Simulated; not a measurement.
# 1T-SbSBr monolayer in a perpendicular field, part 2 of 4

Aim: how the 1T-SbSBr monolayer screens a field along its normal, and what the field does to its bands. A positive field points along +c.

Plane-wave DFT, PBE-D3(BJ), built-in PAW (the session's first sound run).

So far. Step 2 (Relaxing the slab): The lattice constant a goes from 4.056 to 3.933 Å.

### Step 3. Single point, field 0

A sawtooth potential applies the field, turning back in the middle of the vacuum. With the dipole correction the typed value is the field outside the slab. The induced dipole is small, so the SCF threshold is tight.

The cell differs from the one that the last finished run ended in (c 29.404 → 21.348 Å).

input.yaml reads:

```yaml
crystal:
  lattice:
    - [3.9326037353, 0.0, 0.0]
    - [-1.9663018677, 3.4057347378, 0.0]
    - [0.0, 0.0, 21.3483555089]
  atoms:
    - { symbol: Br, position: [0.6666666667, 0.3333333333, 0.4215781396] }
    - { symbol: Sb, position: [0.0, 0.0, 0.5127192244] }
    - { symbol: S, position: [0.3333333333, 0.6666666667, 0.5784218604] }
kpoints:
  mp_grid: { grid: [12, 12, 1] }
  band_path:
    path: [[0, 0, 0], [0.5, 0, 0], [0.33333333, 0.33333333, 0], [0, 0, 0]]
    npoints: 16
hamiltonian:
  xc: pbe
  dispersion: d3bj
scf:
  occupations: { method: fermi_dirac, width: 0.02585 }
  convergence: { dr2_threshold: 1.0e-10 }
efield:
  axis: 3
  dipole_correction: true
  ramp_position: 0.97
  ramp_width: 0.06
  amplitude: 0
output:
  dos: { projected: true, e_range: [-6, 5] }
  bader: true
  write_potential: true
  write_density: true
  volumetric_format: npy
  elf: true
```

Command:

```bash
> dft run input.yaml --threads 4 --pin off --max-ram 6144MiB --backend cpu --events-out ev --progress --plain --runs-dir out
```

Numbers of over 12 decimals in the logs are rounded to 6 here.

What it wrote:

```text
[...]
Crystal: 3 atoms, lattice volume = 285.927 Å³
Basis set: ecut = 420 eV, 5675 PW (Γ)
Bands: 18, of which v1, the nominal top of the filled ones, is band 14 counted from 1 (13 counted from 0)
Symmetry: 6 space group operations
[...]
k-points: 19 of 144 (time reversal used)
[...]
SCF iter   1: F=—  HF=-10171.607322 eV  |F-HF|=—  |Δ(HF+E_count)|=         —  Δρ=1.06e-3  dr2=9.50e-3  ethr=1.77e-3  p=0.017 e·Å  D=1.08e-2 V/Å  ΔV_dip=-0.23 eV  dr2_dipole=8.40e-6  V_vac-E_F(+/−)=5.13/5.36 eV  ⟨swp⟩=10.8  Hψ=2522  notcnv=0
efield: sawtooth ramp at fractional position 0.9700 (set: `efield.ramp_position`, or a place that a band, a saddle search or an elastic batch's reference lends), width 0.0600; the density the first Hamiltonian is built on has a dipole p = 0.017 e·Å; the dipole correction subtracts the counter field D = 1.08e-2 V/Å, which shifts the + side's vacuum level by -0.23 eV against the − side's; the planar-averaged density in the ramp window peaks in size at 4.3e-6 e/Å³
[...]
SCF iter   2: F=—  HF=-10171.606961 eV  |F-HF|=—  |Δ(HF+E_count)|=   3.61e-4  Δρ=5.67e-4  dr2=2.69e-3  ethr=3.39e-5  p=0.016 e·Å  D=9.94e-3 V/Å  ΔV_dip=-0.21 eV  dr2_dipole=5.64e-4  V_vac-E_F(+/−)=5.24/5.45 eV  ⟨swp⟩=3.1  Hψ=824  notcnv=0
[...]
SCF iter  10: F=-10171.607367 eV  HF=-10171.607367 eV  |F-HF|=1.27e-11  |Δ(HF+E_count)|=  1.35e-10  Δρ=4.22e-8  dr2=8.95e-12  ethr=1.00e-12  p=0.008 e·Å  D=5.00e-3 V/Å  ΔV_dip=-0.11 eV  dr2_dipole=1.83e-13  V_vac-E_F(+/−)=5.32/5.43 eV  ⟨swp⟩=4.7  Hψ=973  notcnv=0
SCF 1 converged in 10 iterations: F = -10171.607367 eV  dr2 = 8.95e-12
[...]
NSCF: frozen V_eff on 49 k-points
efield: sawtooth ramp at fractional position 0.9700 (kept from the solve that this one continues, or follows in the run), width 0.0600; the density the first Hamiltonian is built on has a dipole p = 0.008 e·Å; the dipole correction subtracts the counter field D = 5.00e-3 V/Å, which shifts the + side's vacuum level by -0.11 eV against the − side's; the planar-averaged density in the ramp window peaks in size at 1.5e-8 e/Å³
WARN: The output density's exchange-correlation potential varies sharply where the density is thin. Do not read a vacuum level from v_tot or v_xc, or from such a field of the output density. On a cell that repeats whose density bears no net charge and no dipole along the vacuum's axis use v_es (v_loc + v_h of the components); under efield.dipole_correction with no amplitude use v_es + v_field, which holds any externa [...]
SCF converged after 10 iterations
Free energy (F): -10171.607367 eV
[...]
Internal energy: -10171.607367 eV  (E = F + TS)
E sigma→0 (E₀):  -10171.607367 eV
Fermi energy:    -1.976964 eV
Dipole field:    D = 0.004999 V/Å  (p = 0.007899 e·Å, saw-weighted, corrected)
Work function:   Φ+ = 5.3245 eV   Φ− = 5.4312 eV
Levels:          The Fermi level and band energies are counted from a zero that moves with the ramp; work functions are not
[...]
--- Band table (eV; the first three rows and the last of 19) ---
  k-point 0: bands = [... 10 lower, -4.5314, -4.0359, -4.0359, -3.2341, -1.2879, -0.1482, -0.1482, 2.8860]
  k-point 1: bands = [... 10 lower, -4.6803, -4.2754, -4.0145, -2.9569, -1.0155, -0.1853, -0.0326, 2.9913]
  k-point 2: bands = [... 10 lower, -4.9592, -4.5684, -4.0264, -2.7498, -0.7320, 0.1288, 0.2438, 3.1683]
  k-point 18: bands = [... 10 lower, -6.4478, -4.7237, -4.5217, -3.0968, 0.4118, 0.7848, 1.3631, 4.7607]
--- Bader charges: 3 sites ---
  site symbol  charge [e]  shift [e]
     0     Br     -0.4759     0.0000
     1     Sb      1.2350     0.0006
     2      S     -0.7591     0.0006
  estimated error of the sums over rays = 2.6e-4 e
```

Elapsed: 11 s, on 4 threads of Arm Neoverse V1, shared host; peak memory 0.54 GiB.

Reading the cycles: dr2 is the Hartree energy of the density residual (eV), the measure of convergence; HF is the Harris–Foulkes estimate of the energy, which meets the free energy F at convergence.

This step gave:

```yaml
gap_on_the_k_mesh: 1.459 eV
dipole_along_the_normal: 0.007899 e·Å
gap_along_the_path: 1.416 eV
smallest_direct_gap_along_the_path: 1.933 eV
step_between_the_vacuum_levels: -0.1067 eV
ionisation_energy_upper_face: 6.051 eV
electron_affinity_upper_face: 4.635 eV
ionisation_energy_lower_face: 6.158 eV
gap_the_smaller_of_path_and_mesh: 1.416 eV
```

Running mean over a fixed 2.5 Å (it still follows the layers) of the planar mean; the ramp of the sawtooth is left out. Table of electron's electrostatic potential energy less the Fermi level by z:

| z (Å) | electron's electrostatic potential energy less the Fermi level (eV) |
| --- | --- |
| 3.0 | 5.43 |
| 3.5 | 5.43 |
| 4.0 | 5.43 |
| 4.5 | 5.43 |
| 5.0 | 5.43 |
| 5.5 | 5.43 |
| 6.0 | 5.41 |
| 6.5 | 5.33 |
| 7.0 | 4.94 |
| 7.5 | 3.31 |
| 8.0 | 0.755 |
| 8.5 | -1.11 |
| 9.0 | -2.43 |
| 9.5 | -4.18 |
| 10.0 | -5.01 |
| 10.5 | -4.76 |
| 11.0 | -5.02 |
| 11.5 | -5.49 |
| 12.0 | -4.36 |
| 12.5 | -2.18 |
| 13.0 | 0.0560 |
| 13.5 | 2.23 |
| 14.0 | 4.08 |
| 14.5 | 5.04 |
| 15.0 | 5.26 |
| 15.5 | 5.31 |
| 16.0 | 5.32 |
| 16.5 | 5.32 |
| 17.0 | 5.32 |
| 17.5 | 5.32 |
| 18.0 | 5.32 |

The density of states has structure finer than the step of the table below, so its rows give means over 0.2 eV, whole bins alone (the curve runs from -6 to 2.68 eV). Peaks (eV: height): -5.26: 7.53, -3.82: 5.98, -2.58: 32.2, -2.50: 8.30, -1.12: 11.8, 2.57: 7.23.

Density of states against energy, zero at the Fermi level of the run, which the smearing sets inside the gap; means over each step:

| energy (eV) | density of states (states/eV a cell) |
| --- | --- |
| -5.6 | 0 |
| -5.4 | 1.10 |
| -5.2 | 3.43 |
| -5.0 | 1.57 |
| -4.8 | 1.56 |
| -4.6 | 2.71 |
| -4.4 | 1.86 |
| -4.2 | 2.11 |
| -4.0 | 2.88 |
| -3.8 | 3.87 |
| -3.6 | 2.46 |
| -3.4 | 1.91 |
| -3.2 | 1.53 |
| -3.0 | 1.53 |
| -2.8 | 4.35 |
| -2.6 | 8.52 |
| -2.4 | 5.81 |
| -2.2 | 3.71 |
| -2.0 | 0.689 |
| -1.8 | 0 |
| -1.6 | 0.752 |
| -1.4 | 1.41 |
| -1.2 | 3.55 |
| -1.0 | 2.88 |
| -0.8 | 1.52 |
| -0.6 | 0 |
| -0.4 | 0 |
| -0.2 | 0 |
| 0.0 | 0 |
| 0.2 | 0 |
| 0.4 | 0 |
| 0.6 | 9.2e-4 |
| 0.8 | 0.125 |
| 1.0 | 0.306 |
| 1.2 | 0.541 |
| 1.4 | 1.74 |
| 1.6 | 2.52 |
| 1.8 | 1.96 |
| 2.0 | 2.31 |
| 2.2 | 2.77 |
| 2.4 | 2.59 |

Projected DOS per atom over height of the atomic layer and energy from the Fermi level. Layers: Br Sb S from below.

Ten even steps from '_' (0.00 states/eV) to '@' (3.12 states/eV), each cell a mean:
```
..%%--
__==..
__==..
__::__
______
______
______
______
____..
--::==
..__..
______
@@__==
@@__##
::__::
::..::
==::--
::::::
::::::
..::..
......
______
```
Columns: height of the atomic layer (Å) from 9 to 12.3 (not evenly spaced); rows upwards: energy from the Fermi level (eV) from -5.96 to 2.68.

Electronic bands along the path, in eV, zero at the Fermi level of the run, which the smearing sets inside the gap:

| point | band 11 | band 12 | band 13 | band 14 | band 15 | band 16 | band 17 | band 18 |
| --- | --- | --- | --- | --- | --- | --- | --- | --- |
| Γ | -2.55 | -2.06 | -2.06 | -1.26 | 0.69 | 1.83 | 1.83 | 4.86 |
| halfway | -3.35 | -2.58 | -2.12 | -0.97 | 1.37 | 2.51 | 2.67 | 5.18 |
| M | -3.87 | -2.58 | -2.29 | -1.68 | 1.44 | 2.84 | 3.00 | 4.73 |
| halfway | -3.91 | -2.68 | -2.52 | -1.25 | 2.16 | 2.56 | 3.12 | 5.39 |
| K | -4.47 | -2.75 | -2.54 | -1.12 | 2.39 | 2.76 | 3.34 | 6.74 |
| halfway | -3.11 | -2.72 | -2.33 | -0.82 | 1.90 | 2.23 | 2.77 | 5.43 |
| Γ | -2.55 | -2.06 | -2.06 | -1.26 | 0.69 | 1.83 | 1.83 | 4.86 |

The electronic bands as a text plot (rows in eV, shown from -5.4 to 4.7 only):

```
    4.5 |                    +
    4.1 |
    3.7 |
    3.3 |                       +++++++++++++++
    2.8 |          +++++++++++++++    +++++++++++++++++
    2.4 |       +++++             ++++++++++++++++++++ +++++
    2.0 |+++++++                  ++             ++++++++++++++++
    1.6 |          +++++++++++++++                    ++++  +
    1.1 |   +++++++                                       +++
    0.7 |+++                                                 ++++
    0.3 |
   -0.1 |
   -0.5 |                                              ***
   -1.0 |  **********                ******************   *****
   -1.4 |**          *****     ******                          **
   -1.8 |                 *****
   -2.2 |************************              ******************
   -2.7 |**************************************    **************
   -3.1 |***   ****                          ************ *******
   -3.5 |   ***    *****                        ***      ****
   -3.9 |      **     ****************       ***      ****
   -4.3 |        **             ***   *******      ******
   -4.8 |          ***             ****** ************
   -5.2 |             **************************
         Γ                   M           K                      Γ
```

Valence density in the ca plane at fractional y = 0.000, with atoms of Sb within 0.2 Å of it. It is the smooth field of the valence electrons, not physical close to the nuclei.

Values in units of 1e0 e/Å³, 6 rows by 16 columns, each cell a mean:
```
0.0 0.0 0.0 0.0 0.0 0.0 0.0 0.1 2.4 5.0 0.2 0.0 0.0 0.0 0.0 0.0
0.0 0.0 0.0 0.0 0.0 0.0 0.1 0.1 0.3 0.4 0.2 0.0 0.0 0.0 0.0 0.0
0.0 0.0 0.0 0.0 0.0 0.0 0.2 0.3 0.1 0.1 0.3 0.1 0.0 0.0 0.0 0.0
0.0 0.0 0.0 0.0 0.0 0.0 0.1 0.2 0.1 0.2 0.2 0.1 0.0 0.0 0.0 0.0
0.0 0.0 0.0 0.0 0.0 0.0 0.0 0.1 0.5 0.8 0.2 0.0 0.0 0.0 0.0 0.0
0.0 0.0 0.0 0.0 0.0 0.0 0.0 0.1 3.7 8.0 0.2 0.0 0.0 0.0 0.0 0.0
```
Columns run along c (16.0 Å, from fractional 0.09 to 0.84 of the cell), rows up along a (3.9 Å). Atoms in or near the plane, at fractional coordinates: Sb at (0.51, 0.00).

ELF in the ca plane at fractional y = 0.000, with atoms of Sb within 0.2 Å of it. It is the smooth field of the valence electrons, not physical close to the nuclei.

Ten even steps from '0' (0.00) to '9' (0.82), each cell a mean:
```
00000000000000000000135300133100000000000000
00000000000000000011124433333210000000000000
00000000000000002456433444444543100000000000
00000000000000024789863222467876420000000000
00000000000000135899984101478987521000000000
00000000000000025799974112468887521000000000
00000000000000013578742333456664210000000000
00000000000000001233223444443321000000000000
00000000000000000000135411233100000000000000
00000000000000000000145200133100000000000000
```
Columns run along c (16.0 Å, from fractional 0.09 to 0.84 of the cell), rows up along a (3.9 Å). Atoms in or near the plane, at fractional coordinates: Sb at (0.51, 0.00).

Electrostatic potential energy in the ca plane at fractional y = 0.000, with atoms of Sb within 0.2 Å of it. With pseudopotentials it is smooth inside the atoms' cores, unlike the true potential.

Ten even steps from '0' (-28 eV) to '9' (3 eV), each cell a mean:
```
99999999999999999999973000016899999999999999
99999999999999999999986200047899999999999999
99999999999999999999988644578899999999999999
99999999999999999998888888888899999999999999
99999999999999999988889988888889999999999999
99999999999999999988888888888889999999999999
99999999999999999998888776788899999999999999
99999999999999999999987411368899999999999999
99999999999999999999984000026899999999999999
99999999999999999999973000015899999999999999
```
Columns run along c (16.0 Å, from fractional 0.09 to 0.84 of the cell; values clipped at the 3rd and 97th percentile), rows up along a (3.9 Å). Atoms in or near the plane, at fractional coordinates: Sb at (0.51, 0.00).

The gap is 1.42 eV, with the valence edge 6.05 eV and the conduction edge 4.64 eV under the upper vacuum level. Spin-orbit coupling, left out in this run, matters for the bands of elements this heavy.

### Step 4. Single point, field 0.1 V/Å

input.yaml: that of step 3 with these lines changed.

```diff
@@ -25,6 +25,4 @@
   ramp_width: 0.06
-  amplitude: 0
+  amplitude: 0.1
 output:
-  dos: { projected: true, e_range: [-6, 5] }
-  bader: true
   write_potential: true
@@ -32,2 +30 @@
   volumetric_format: npy
-  elf: true
```

What it wrote:

```text
[...]
Crystal: 3 atoms, lattice volume = 285.927 Å³
Basis set: ecut = 420 eV, 5675 PW (Γ)
Bands: 18, of which v1, the nominal top of the filled ones, is band 14 counted from 1 (13 counted from 0)
Symmetry: 6 space group operations
[...]
k-points: 19 of 144 (time reversal used)
[...]
--- Band table (eV; the first three rows and the last of 19) ---
  k-point 0: bands = [... 10 lower, -4.5267, -4.0434, -4.0434, -3.2230, -1.2903, -0.1452, -0.1452, 2.7519]
  k-point 1: bands = [... 10 lower, -4.6766, -4.2817, -4.0210, -2.9496, -1.0162, -0.1831, -0.0296, 2.8499]
  k-point 2: bands = [... 10 lower, -4.9672, -4.5672, -4.0323, -2.7460, -0.7303, 0.1307, 0.2468, 3.0838]
  k-point 18: bands = [... 10 lower, -6.4485, -4.7321, -4.5188, -3.0981, 0.4149, 0.7881, 1.3661, 4.7804]
[key lines of the parts left out:]
SCF converged after 12 iterations
Free energy (F): -10171.610048 eV
Fermi energy:    -1.976519 eV
Dipole field:    D = 0.028928 V/Å  (p = 0.045710 e·Å, saw-weighted, corrected)
```

Elapsed: 6.5 s, on 4 threads; peak memory 0.52 GiB; 23 s of CPU time.

The dipole is 0.0457 e·Å, 0.0378 e·Å from its value without field, and the gap 1.410 eV.

### Step 5. Single point, field -0.1 V/Å

input.yaml: that of step 4 with these lines changed.

```diff
@@ -25,3 +25,3 @@
   ramp_width: 0.06
-  amplitude: 0.1
+  amplitude: -0.1
 output:
```

What it wrote:

```text
[...]
Crystal: 3 atoms, lattice volume = 285.927 Å³
Basis set: ecut = 420 eV, 5675 PW (Γ)
Bands: 18, of which v1, the nominal top of the filled ones, is band 14 counted from 1 (13 counted from 0)
Symmetry: 6 space group operations
[...]
k-points: 19 of 144 (time reversal used)
[...]
--- Band table (eV; the first three rows and the last of 19) ---
  k-point 0: bands = [... 10 lower, -4.5370, -4.0291, -4.0291, -3.2461, -1.2863, -0.1519, -0.1519, 2.6402]
  k-point 1: bands = [... 10 lower, -4.6849, -4.2698, -4.0087, -2.9650, -1.0157, -0.1885, -0.0364, 2.7324]
  k-point 2: bands = [... 10 lower, -4.9522, -4.5702, -4.0212, -2.7543, -0.7347, 0.1259, 0.2400, 2.9530]
  k-point 18: bands = [... 10 lower, -6.4479, -4.7162, -4.5252, -3.0962, 0.4077, 0.7807, 1.3593, 4.7261]
[key lines of the parts left out:]
SCF converged after 12 iterations
Free energy (F): -10171.608468 eV
Fermi energy:    -1.978187 eV
Dipole field:    D = -0.018943 V/Å  (p = -0.029932 e·Å, saw-weighted, corrected)
```

Run time: 5.9 s. Hardware: 4 threads; peak memory 0.52 GiB.

The dipole is -0.0299 e·Å, -0.0378 e·Å from its value without field, and the gap 1.421 eV.

### Step 6. Single point, field 0.5 V/Å

input.yaml: that of step 5 with these lines changed.

```diff
@@ -25,3 +25,3 @@
   ramp_width: 0.06
-  amplitude: -0.1
+  amplitude: 0.5
 output:
```

What it wrote:

```text
[...]
Crystal: 3 atoms, lattice volume = 285.927 Å³
Basis set: ecut = 420 eV, 5675 PW (Γ)
Bands: 18, of which v1, the nominal top of the filled ones, is band 14 counted from 1 (13 counted from 0)
Symmetry: 6 space group operations
[...]
k-points: 19 of 144 (time reversal used)
[...]
--- Band table (eV; the first three rows and the last of 19) ---
  k-point 0: bands = [... 10 lower, -4.5174, -4.0801, -4.0801, -3.1858, -1.3089, -0.1410, -0.1410, 1.4522]
  k-point 1: bands = [... 10 lower, -4.6713, -4.3132, -4.0539, -2.9279, -1.0276, -0.1835, -0.0254, 1.5451]
  k-point 2: bands = [... 10 lower, -4.9874, -4.5693, -4.0630, -2.7383, -0.7331, 0.1274, 0.2512, 1.8116]
  k-point 18: bands = [... 10 lower, -6.4611, -4.7736, -4.5144, -3.1111, 0.4186, 0.7921, 1.3703, 4.8385]
[key lines of the parts left out:]
SCF converged after 11 iterations
Free energy (F): -10171.658578 eV
Fermi energy:    -1.982721 eV
Dipole field:    D = 0.124648 V/Å  (p = 0.196961 e·Å, saw-weighted, corrected)
```

It took 6 s on 4 threads; peak memory 0.52 GiB.

The dipole is 0.197 e·Å, 0.189 e·Å from its value without field, and the gap 1.385 eV.

### Step 7. Single point, field -0.3 V/Å

input.yaml: that of step 6 with these lines changed.

```diff
@@ -25,4 +25,6 @@
   ramp_width: 0.06
-  amplitude: 0.5
+  amplitude: -0.3
 output:
+  dos: { projected: true, e_range: [-6, 5] }
+  bader: true
   write_potential: true
@@ -30 +32,2 @@
   volumetric_format: npy
+  elf: true
```

What it wrote:

```text
[...]
Crystal: 3 atoms, lattice volume = 285.927 Å³
Basis set: ecut = 420 eV, 5675 PW (Γ)
Bands: 18, of which v1, the nominal top of the filled ones, is band 14 counted from 1 (13 counted from 0)
Symmetry: 6 space group operations
[...]
k-points: 19 of 144 (time reversal used)
[...]
k-point 2: bands = [... 10 lower, -4.9414, -4.5757, -4.0131, -2.7656, -0.7428, 0.1169, 0.2301, 2.3228]
  k-point 18: bands = [... 10 lower, -6.4511, -4.7034, -4.5344, -3.0976, 0.3970, 0.7697, 1.3494, 4.6302]
--- Bader charges: 3 sites ---
  site symbol  charge [e]  shift [e]
     0     Br     -0.4597     0.0000
     1     Sb      1.2374     0.0006
     2      S     -0.7777     0.0006
  estimated error of the sums over rays = 2.7e-4 e
[key lines of the parts left out:]
SCF converged after 11 iterations
Free energy (F): -10171.622027 eV
Fermi energy:    -1.982989 eV
Dipole field:    D = -0.066880 V/Å  (p = -0.105680 e·Å, saw-weighted, corrected)
```

Wall time 10 s (4 threads); peak memory 0.53 GiB; 40 s of CPU time.

The dipole is -0.106 e·Å, -0.114 e·Å from its value without field, and the gap 1.432 eV.

### Step 8. Response, atoms held

This step: plane-wave DFT, PBE-D3(BJ), built-in PAW; response to a field along the normal, atoms held.

The dipoles give the slope, and the difference of two potentials shows where the field is screened.

This step gave:

| Quantity | Value |
| --- | --- |
| equivalent conductor thickness p/(ε₀AE) | 5.110 Å |
| distance between the outer atoms | 3.348 Å |

Table of dipole of the cell by applied field:

| applied field (V/Å) | dipole of the cell (e·Å) |
| --- | --- |
| -0.300 | -0.106 |
| -0.100 | -0.0299 |
| 0.000 | 0.00790 |
| 0.100 | 0.0457 |
| 0.500 | 0.197 |

Local field over the applied field, running mean. From the potentials at -0.1 and 0.1 V/Å; running mean over 2.5 Å. The local field over applied field by z:

| z (Å) | local field over applied field |
| --- | --- |
| 4.5 | 0.999 |
| 5.0 | 0.998 |
| 5.5 | 0.993 |
| 6.0 | 0.978 |
| 6.5 | 0.937 |
| 7.0 | 0.844 |
| 7.5 | 0.697 |
| 8.0 | 0.525 |
| 8.5 | 0.352 |
| 9.0 | 0.205 |
| 9.5 | 0.112 |
| 10.0 | 0.0698 |
| 10.5 | 0.0468 |
| 11.0 | 0.0443 |
| 11.5 | 0.0647 |
| 12.0 | 0.121 |
| 12.5 | 0.240 |
| 13.0 | 0.409 |
| 13.5 | 0.587 |
| 14.0 | 0.751 |
| 14.5 | 0.879 |
| 15.0 | 0.952 |
| 15.5 | 0.983 |
| 16.0 | 0.994 |
| 16.5 | 0.998 |
| 17.0 | 0.999 |

Electrons, planar mean, per unit field. Table of induced electron density by z:

z (Å), induced electron density (e/Å³ per V/Å) and a bar from the least value:
```
      4.5    0.00000 ##############
      5.0    0.00001 ##############
      5.5    0.00003 ##############
      6.0    0.00009 ##############
      6.5    0.00029 ###############
      7.0    0.00085 ##################
      7.5    0.00211 #######################
      8.0    0.00359 ##############################
      8.5    0.00241 #########################
      9.0    0.00079 #################
      9.5    0.00038 ###############
     10.0   -0.00024 #############
     10.5    0.00000 ##############
     11.0    0.00067 #################
     11.5    0.00008 ##############
     12.0   -0.00109 #########
     12.5   -0.00139 #######
     13.0   -0.00297 
     13.5   -0.00304 
     14.0   -0.00159 #######
     14.5   -0.00063 ###########
     15.0   -0.00023 #############
     15.5   -0.00008 #############
     16.0   -0.00002 ##############
     16.5   -0.00001 ##############
     17.0    0.00000 ##############
```

The smaller of the gaps on the path and on the k-mesh, counted as 0 under 0.03 eV. Table of gap by applied field:

| applied field (V/Å) | gap (eV) |
| --- | --- |
| -0.300 | 1.43 |
| -0.100 | 1.42 |
| 0.000 | 1.42 |
| 0.100 | 1.41 |
| 0.500 | 1.39 |

By hand: between -0.1 and 0.1 V/Å the dipole changes by 0.07564 e·Å, a slope of 0.3782 e·Å²/V. A perfect conductor of thickness t has p = ε₀AEt, so t = 180.95 × 0.3782 / 13.393 = 5.11 Å (e/ε₀ = 180.95 V·Å, A in Å²).

The induced dipole is that of a conductor 5.11 Å thick.

(Part 2 of 4 ends here.)

[Logs are printed without paths, hosts, clocks, repeated set-up lines and the standing remarks that a program may print on its own settings, such as how far it seeks lower states.]

[Hosts, paths, dates, database ids (printed as entryN), source tags and the programs' standing remarks are cut or masked in the printed files.]

[Maps of the electrostatic potential energy from the program leave out the sawtooth potential of an applied field or a dipole correction, so their vacuum need not be flat; planar profiles and work functions include it.]

[The density of states shown here was stored with 400 of the rows of the run's finer table, so its peaks can read low, often by over a quarter, or be missed, and its means over a window can be off by a tenth or more.]
